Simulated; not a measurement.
# From HSE06 to G0W0: ZnCdTeSe (zincblende [001] superlattice) (Pmm2), part 2 of 2

How far does one-shot GW move the HSE06 gap of ZnCdTeSe (zincblende [001] superlattice) (Pmm2)?

HSE06, then G0W0 on it, plane waves, PAW. Known limits of the many-body steps: finite bands, screening cutoff and k mesh; no spin-orbit coupling in G0W0; d shells not analysed.

So far. Step 2 (HSE06 levels on the mesh and at listed points): Over mesh and listed points the gap is 1.701 eV, direct, at k = Γ.

The structure was built from a prototype and need not be the compound's stable phase.

In doubt: masses and optical values from hybrid runs of this build are listed as unsure (step 3), which bears on the screening that GW takes from such a start.

**3. G0W0 on the 4×4×2 mesh**

G0W0 replaces the xc potential by a self-energy built once from the orbitals of the start. Levels are corrected in the window of bands that the input names, at points of the mesh.

This step: G0W0 on HSE06, plane waves, PAW.

Input file input.yaml:

```yaml
crystal:
  lattice:
    - [4.250159018, 0.0, 0.0]
    - [0.0, 4.2271697514, 0.0]
    - [0.0, 0.0, 12.0148071608]
  atoms:
    - { symbol: Cd, position: [0.0, 0.0, 0.0708994196] }
    - { symbol: Se, position: [0.5, 0.0, 0.1960476262] }
    - { symbol: Cd, position: [0.5, 0.5, 0.3223792204] }
    - { symbol: Se, position: [0.0, 0.5, 0.448036058] }
    - { symbol: Zn, position: [0.0, 0.0, 0.5535751463] }
    - { symbol: Te, position: [0.5, 0.0, 0.677016734] }
    - { symbol: Zn, position: [0.5, 0.5, 0.8020307332] }
    - { symbol: Te, position: [0.0, 0.5, 0.9250645807] }
kpoints:
  mp_grid: { grid: [4, 4, 2] }
hamiltonian:
  xc: hse06
scf:
  occupations: { method: fixed }
gw:
  n_empty_bands: 299
  ecut_chi: 72
  qp_bands: [v2, c2]
  qp_kpoints: band_edges
  screening: { model: contour_deformation }
```

The run is started by

```bash
$ dft run input.yaml --threads 3 --pin off --max-ram 92160MiB --backend cuda --events-out ev --progress --plain --runs-dir out --devices 1 --max-vram 13GiB
```

Numbers of over 12 decimals in the logs are rounded to 6 here.

What it wrote:

```text
GPUs: using 1 of 1 available (devices: 1).
[...]
GPU FFT provider: cuFFT
GPU libraries: cuBLAS 13.8.2, cuFFT 12.4.0, cuSOLVER 12.3.4
Crystal: 8 atoms, lattice volume = 215.860 Å³
Basis set: ecut = 420 eV, 4201 PW (Γ)
Bands: 77, of which v1, the nominal top of the filled ones, is band 64 counted from 1 (63 counted from 0)
Symmetry: 4 space group operations
[...]
k-points: 18 of 32
[...]
GPU buffer pool allocated for 72900 grid points (all kernels)
[...]
SCF iter   1: F=—  HF=-48049.012612 eV  |F-HF|=—  |Δ(HF+E_count)|=         —  Δρ=1.56e-3  dr2=8.08e-3  ethr=1.77e-3  ⟨swp⟩=9.5  Hψ=6363  notcnv=0
[...]
SCF iter   4: F=-48049.011375 eV  HF=-48049.011342 eV  |F-HF|=3.30e-5  |Δ(HF+E_count)|=   1.42e-4  Δρ=1.63e-4  dr2=3.82e-5  ethr=2.73e-8  ⟨swp⟩=4.0  Hψ=6910  notcnv=0
SCF 1 stopped early in 4 iterations: F = -48049.011375 eV  dr2 = 3.82e-5
[...]
GPU FFT provider: cuFFT
GPU libraries: cuBLAS 13.8.2, cuFFT 12.4.0, cuSOLVER 12.3.4
[...]
GPU buffer pool allocated for 72900 grid points (all kernels)
[...]
Frozen-core exchange: fock
SCF iter   1: F=—  HF=-48069.038927 eV  |F-HF|=—  |Δ(HF+E_count)|=         —  Δρ=1.41e-2  dr2=2.32e-1  ethr=2.98e-7  ⟨swp⟩=8.2  Hψ=7730  notcnv=0
[...]
SCF iter   8: F=-48068.992813 eV  HF=-48068.992814 eV  |F-HF|=1.10e-6  |Δ(HF+E_count)|=   2.13e-4  Δρ=2.60e-5  dr2=1.90e-6  ethr=4.59e-9  ⟨swp⟩=5.0  Hψ=5329  notcnv=0
SCF 2 stopped early in 8 iterations: F = -48068.992813 eV  dr2 = 1.90e-6
[...]
hybrid outer 1: dexx = +4.212e-2 eV, tail = 3.12e-4 eV
GPU FFT provider: cuFFT
GPU libraries: cuBLAS 13.8.2, cuFFT 12.4.0, cuSOLVER 12.3.4
GPU buffer pool allocated for 72900 grid points (all kernels)
[...]
Frozen-core exchange: fock
SCF iter   1: F=—  HF=-48068.992422 eV  |F-HF|=—  |Δ(HF+E_count)|=         —  Δρ=4.62e-5  dr2=4.69e-6  ethr=1.22e-6  ⟨swp⟩=3.2  Hψ=3158  notcnv=0
[...]
SCF iter   5: F=-48068.992428 eV  HF=-48068.992428 eV  |F-HF|=3.94e-9  |Δ(HF+E_count)|=   6.87e-8  Δρ=1.68e-6  dr2=2.28e-8  ethr=4.57e-12 (applied; sched 4.50e-12)  ⟨swp⟩=4.0  Hψ=6907  notcnv=0
SCF 3 converged in 5 iterations: F = -48068.992428 eV  dr2 = 2.28e-8
[...]
NSCF: frozen V_eff on 18 k-points
Exchange-term sweep: 0 of 18 (spin, k) points
Exchange-term sweep: 1 of 18 (spin, k) points
Exchange-term sweep: 2 of 18 (spin, k) points
Exchange-term sweep: 3 of 18 (spin, k) points
Exchange-term sweep: 4 of 18 (spin, k) points
Exchange-term sweep: 5 of 18 (spin, k) points
Exchange-term sweep: 6 of 18 (spin, k) points
Exchange-term sweep: 7 of 18 (spin, k) points
Exchange-term sweep: 8 of 18 (spin, k) points
Exchange-term sweep: 9 of 18 (spin, k) points
Exchange-term sweep: 10 of 18 (spin, k) points
Exchange-term sweep: 11 of 18 (spin, k) points
Exchange-term sweep: 12 of 18 (spin, k) points
Exchange-term sweep: 13 of 18 (spin, k) points
Exchange-term sweep: 14 of 18 (spin, k) points
Exchange-term sweep: 15 of 18 (spin, k) points
Exchange-term sweep: 16 of 18 (spin, k) points
Exchange-term sweep: 17 of 18 (spin, k) points
Exchange-term sweep: 18 of 18 (spin, k) points
G₀W₀ screening: q 1/18
[... further progress lines ...]
[...]
Free energy (F): -48068.992428 eV
Frozen-core exchange: fock
[...]
Internal energy: -48068.992428 eV  (E = F + TS)
E sigma→0 (E₀):  -48068.992428 eV
Fermi energy:    7.580693 eV
[...]
--- Band table (eV; the first three rows and the last of 18) ---
  k-point 0: bands = [... 60 lower, 6.1174, 7.2901, 7.4145, 7.5807, 9.2816, 10.6543, 10.9586, 11.6703, ... 2 higher]
  k-point 1: bands = [... 60 lower, 6.5525, 6.6359, 7.1617, 7.4159, 10.3063, 10.4943, 10.9494, 11.2365, ... 2 higher]
  k-point 2: bands = [... 60 lower, 6.0845, 6.2374, 6.5912, 7.2052, 10.7468, 11.2418, 11.2864, 11.5495, ... 2 higher]
  k-point 17: bands = [... 60 lower, 4.8663, 4.8934, 4.9307, 5.0667, 11.5099, 11.5113, 11.6257, 11.7475, ... 2 higher]
  guard bands above this table: 7 of the run's 77 bands. The solve was not asked for them (output.publish_guard_bands: true or output.eigenvalues: true publishes all)
--- G₀W₀: contour deformation, 7 samples at zero and on the imaginary axis and 2 off it, 32 q-points, 299 empty bands' worth ---
  eigenvalues of the whole cell's RPA ε∞ on this k-mesh (on a slab, of 1 + 4πα/V) = 6.2109, 6.9474, 7.0083; static W/v taken at q = 0 is 0.146333
  gw.qp_kpoints: band_edges: 10 of 18 stored k-points solved, in 1 pass; an edge of the gap read off the rows below is read off those points alone
    valence top: of the k-points left out ik 5 came nearest to being solved in a further pass, in band 64 (counted from 1, as in the quasiparticle table): it holds the edge there only if its correction is more favourable than any solved in that band by at least 0.937 eV; those differ by 0.092 eV
    conduction bottom: of the k-points left out ik 5 came nearest to being solved in a further pass, in band 65 (counted from 1, as in the quasiparticle table): it holds the edge there only if its correction is more favourable than any solved in that band by at least 1.422 eV; those differ by 0.287 eV
    ik  band        ε_KS         Σx   Σc(E_QP)       V_xc       Z   E_QP_lin       E_QP  E_QP is
     0    63      7.4145   -19.0791     1.6908   -17.3116  0.7976     7.3378     7.3379  root
     0    64      7.5807   -18.5953     1.6066   -16.9095  0.7984     7.5014     7.5015  root
     0    65      9.2816    -8.9963    -3.4114   -12.6874  0.8175     9.5623     9.5613  root
     0    66     10.6543    -6.5721    -3.4076   -10.0332  0.8164    10.7078    10.7077  root
     1    63      7.1617   -18.3629     1.6603   -16.5733  0.7966     7.0322     7.0325  root
     1    64      7.4159   -17.9908     1.5780   -16.3049  0.7977     7.3077     7.3079  root
     1    65     10.3063    -9.2783    -3.2500   -12.7615  0.8120    10.5401    10.5394  root
     1    66     10.4943    -8.0485    -3.4582   -11.7192  0.8116    10.7075    10.7069  root
     2    63      6.5912   -17.7172     1.6588   -15.9209  0.7942     6.4535     6.4538  root
     2    64      7.2052   -18.6947     1.7073   -16.8908  0.7963     7.1085     7.1087  root
     2    65     10.7468    -8.9929    -3.5264   -12.7979  0.8097    11.0265    11.0254  root
     2    66     11.2418    -7.8369    -3.5604   -11.5997  0.8094    11.4447    11.4441  root
     3    63      6.9996   -18.4528     1.6826   -16.6784  0.7960     6.9077     6.9078  root
     3    64      7.0758   -18.2422     1.6775   -16.4352  0.7959     6.9461     6.9464  root
     3    65     10.2458    -8.4170    -3.5014   -12.1711  0.8138    10.4994    10.4986  root
     3    66     11.0539    -8.5294    -3.6732   -12.5145  0.8104    11.3671    11.3658  root
     4    63      6.5930   -17.6391     1.7453   -15.7342  0.7927     6.4329     6.4333  root
     4    64      6.6449   -17.5043     1.7198   -15.6412  0.7926     6.5013     6.5016  root
     4    65     10.3760    -8.3937    -3.5312   -12.1887  0.8145    10.6407    10.6398  root
     4    66     10.4194    -8.3735    -3.5445   -12.1913  0.8144    10.6937    10.6928  root
     6    63      6.4832   -17.7897     1.7177   -15.9390  0.7926     6.3499     6.3503  root
     6    64      7.4430   -18.1744     1.6061   -16.4754  0.7975     7.3501     7.3502  root
     6    65     10.6993    -8.7010    -3.5342   -12.5230  0.8079    10.9884    10.9872  root
     6    66     11.0086    -8.2350    -3.5596   -12.0254  0.8100    11.2402    11.2395  root
     7    63      6.9027   -18.3786     1.6887   -16.6050  0.7956     6.8176     6.8177  root
     7    64      7.3829   -17.9035     1.5912   -16.2081  0.7973     7.2786     7.2788  root
     7    65     10.2150    -8.2084    -3.4769   -11.9411  0.8129    10.4717    10.4708  root
     7    66     10.9466    -8.4897    -3.6666   -12.4474  0.8106    11.2389    11.2377  root
    12    63      6.6512   -17.6312     1.7340   -15.7438  0.7927     6.4975     6.4978  root
    12    64      7.1702   -17.3288     1.6149   -15.6028  0.7954     7.0590     7.0592  root
    12    65     10.2757    -8.2944    -3.5229   -12.0925  0.8127    10.5520    10.5510  root
    12    66     10.4522    -8.3035    -3.5367   -12.1059  0.8145    10.7187    10.7178  root
    13    63      6.6503   -17.6269     1.7334   -15.7399  0.7927     6.4962     6.4966  root
    13    64      7.1698   -17.3271     1.6147   -15.6013  0.7954     7.0585     7.0587  root
    13    65     10.7461    -8.5594    -3.5745   -12.4382  0.8071    11.0518    11.0504  root
    13    66     11.0981    -8.5346    -3.5681   -12.3735  0.8100    11.3700    11.3690  root
    16    63      5.0718   -16.7363     2.1144   -14.4642  0.7771     4.9135     4.9140  root
    16    64      5.1666   -16.1852     1.9548   -14.0590  0.7811     4.9947     4.9952  root
    16    65     10.7577    -6.3232    -3.3457    -9.6865  0.8199    10.7753    10.7753  root
    16    66     10.7623    -6.3342    -3.3430    -9.6954  0.8196    10.7804    10.7804  root
```

The job ended after 2 min (1 × NVIDIA H100 80GB HBM3 (shared by 6 runs) with 3 threads of AMD EPYC 7R13 (Zen 3), shared host; peak memory 2.8 GiB; 2.5 min of CPU time).

This step gave:

```yaml
bands_summed: 363
rpa_eps_infinity_on_this_mesh_eigenvalues: 6.211, 6.947, 7.008
plane_waves_in_the_screening_matrix: 297
q_points_in_the_mesh: 32
g0w0_gap_over_the_corrected_points: 2.060 eV
k_of_the_valence_top: 0, 0, 0
k_of_the_conduction_bottom: 0, 0, 0
starting_gap_on_the_mesh: 1.701 eV
z_at_the_valence_top: 0.7984
z_at_the_conduction_bottom: 0.8175
least_direct_g0w0_gap_over_the_corrected_points: 2.060 eV
```

Over 10 of 18 irreducible mesh points the G0W0 gap is 2.060 eV, direct, at k = Γ. The HSE06 gap of this run on the mesh is 1.701 eV. The two states that bound the G0W0 gap lie that far apart at the start, so the correction of the gap is 2.060 − 1.701 = +0.359 eV.

Labels follow the order of the start: v1 is the top filled band, c1 the lowest empty one; levels that stay degenerate share a row, the window can cut a multiplet, doubted levels are not marked in this list, bands outside the window were not corrected, and the list may be a part of the corrected levels. Levels before and after the correction, in eV, zero at the valence-band top of each column:

```tsv
	conduction bottom	valence top
HSE06	1.70	0.00
G0W0	2.06	0.00
```

```tsv
	level	occupation	energy (eV)
HSE06	Γ v2	2	-0.166
HSE06	Γ v1	2	0.000
HSE06	Γ c1	0	1.701
HSE06	Γ c2	0	3.074
G0W0	Γ v2	2	-0.164
G0W0	Γ v1	2	0.000
G0W0	Γ c1	0	2.060
G0W0	Γ c2	0	3.206
```

The parts of the quasiparticle energy for the two states that bound the G0W0 gap, in eV on the run's own scale (QP = start + Σx + Σc − Vxc, with Σc at the quasiparticle energy):

```tsv
edge	k	band	start	Σx	Σc	Vxc	Z	QP
valence top	Γ	64	7.581	−18.595	1.607	−16.910	0.798	7.502
conduction bottom	Γ	65	9.282	−8.996	−3.411	−12.687	0.818	9.561
```

For a hybrid start, Vxc holds its share of exact exchange.

**4. Side by side**

Each gap is the least one over the points named; times are wall times on shared hosts, not benchmarks. A G0W0 time includes the run's own self-consistent start. Runs with listed points see these and the mesh alone, so an edge that moves elsewhere is missed.

```tsv
level	mesh	files, cutoff	bands summed, screening	points	gap (eV)	valence top	conduction bottom	least direct gap (eV)	time
HSE06	4×4×2	soft_2 PAW, 420 eV	-	mesh and listed points	1.701	Γ	Γ	1.701	46 s
G0W0@HSE06	4×4×2	soft_2 PAW, 420 eV	363, 72 eV	10 of 18 irreducible mesh points	2.060	Γ	Γ	2.060	2 min
```

**5. Outcome**

* HSE06 gap over mesh and listed points: 1.701 eV, direct, at k = Γ
* G0W0@HSE06 gap over 10 of 18 irreducible mesh points: 2.060 eV, direct, at k = Γ
* GW settings: 4×4×2 mesh, 299 empty bands, screening to 72 eV
* known limits: finite bands, screening cutoff and k mesh; no spin-orbit coupling in G0W0; d shells not analysed

What this shows: Over 10 of 18 irreducible mesh points the G0W0 gap is 2.060 eV, direct, at k = Γ. The HSE06 gap of this run on the mesh is 1.701 eV. The two states that bound the G0W0 gap lie that far apart at the start, so the correction of the gap is 2.060 − 1.701 = +0.359 eV. The valence state moves by 7.502 − 7.581 = −0.079 eV and the conduction state by 9.561 − 9.282 = +0.279 eV, on the run's own scale; how far single levels stand from their limit in bands is not shown. Both edges that HSE06 shows over mesh and listed points lie at k points where levels were corrected. Levels at other points were not corrected, so a lower G0W0 gap elsewhere in the zone is not ruled out. No second run with other bands and screening cutoff is shown, so the distance to the basis limit is not known. On another start, G0W0@LDA runs of this series (4×4×2 mesh, soft_2 PAW; not shown as steps) give 1.622 eV with 227 bands and 48 eV and 1.350 eV with 708 bands and 120 eV. The program doubts an edge level of G0W0@LDA with 227 bands (4×4×2, soft_2 PAW). G0W0 on other starts in this series, not shown as steps and not all at these settings: 1.622 eV on LDA (4×4×2, soft_2 PAW, 227 bands, 48 eV). The program doubts an edge level of G0W0@LDA with 227 bands (4×4×2, soft_2 PAW). Two runs of this series at another level, not shown as steps, test spin-orbit coupling. LDA+SOC against LDA: 0.347 − 0.530 = −0.183 eV, with the same mesh, set of files (read in its fully relativistic form for the spin-orbit run) and cutoff, and both edges at the same k points. The spin-orbit run sees mesh and listed points alone, so its gap is an upper bound: the coupling can move an edge off these points, the more so as this crystal has no centre of inversion, and the change over the zone, its sign included where it is small, is not known. What spin-orbit coupling does to the G0W0 levels was not computed, so no sum with the G0W0 gap is formed. The G0W0 runs are scalar-relativistic. One-shot GW is known to converge slowly in bands for compounds with shallow d shells. The cell holds Cd and Zn; the filling of the d shell and its place against the gap were not analysed here. No pair of G0W0 runs that differ in the mesh alone is shown (4×4×2 is a supercell whose nearest images lie 17 Å apart), so the error from the mesh is not known here. G0W0 is shown with one set of atomic data (soft_2 PAW), so the error from the files is not known here.

[Paths, hosts, dates, memory and timing lines, banners, echoed tables and standing remarks are left out of the program output.]

[Logs are printed without paths, hosts, clocks, repeated set-up lines and the standing remarks that a program may print on its own settings, such as how far it seeks lower states.]

[Runs of the session that timed out or met a known fault of the program may be left out.]

[Cells called generated may have been cut or substituted from an entry of the Crystallography Open Database or the Materials Project.]

[Hosts, paths, dates, database ids (printed as entryN), source tags and the programs' standing remarks are cut or masked in the printed files.]

[Where an RPA ε∞ is given, it is that of the G0W0 mesh and is not shown converged in it. Names of k-points follow the symmetry that the program found, which can be lower than the space group named. Band edges on a path are those of the sampled points; other points can move an edge, and change direct to indirect where valleys lie close.]

[Hybrid gaps are those of their k-mesh and are not shown converged in it.]
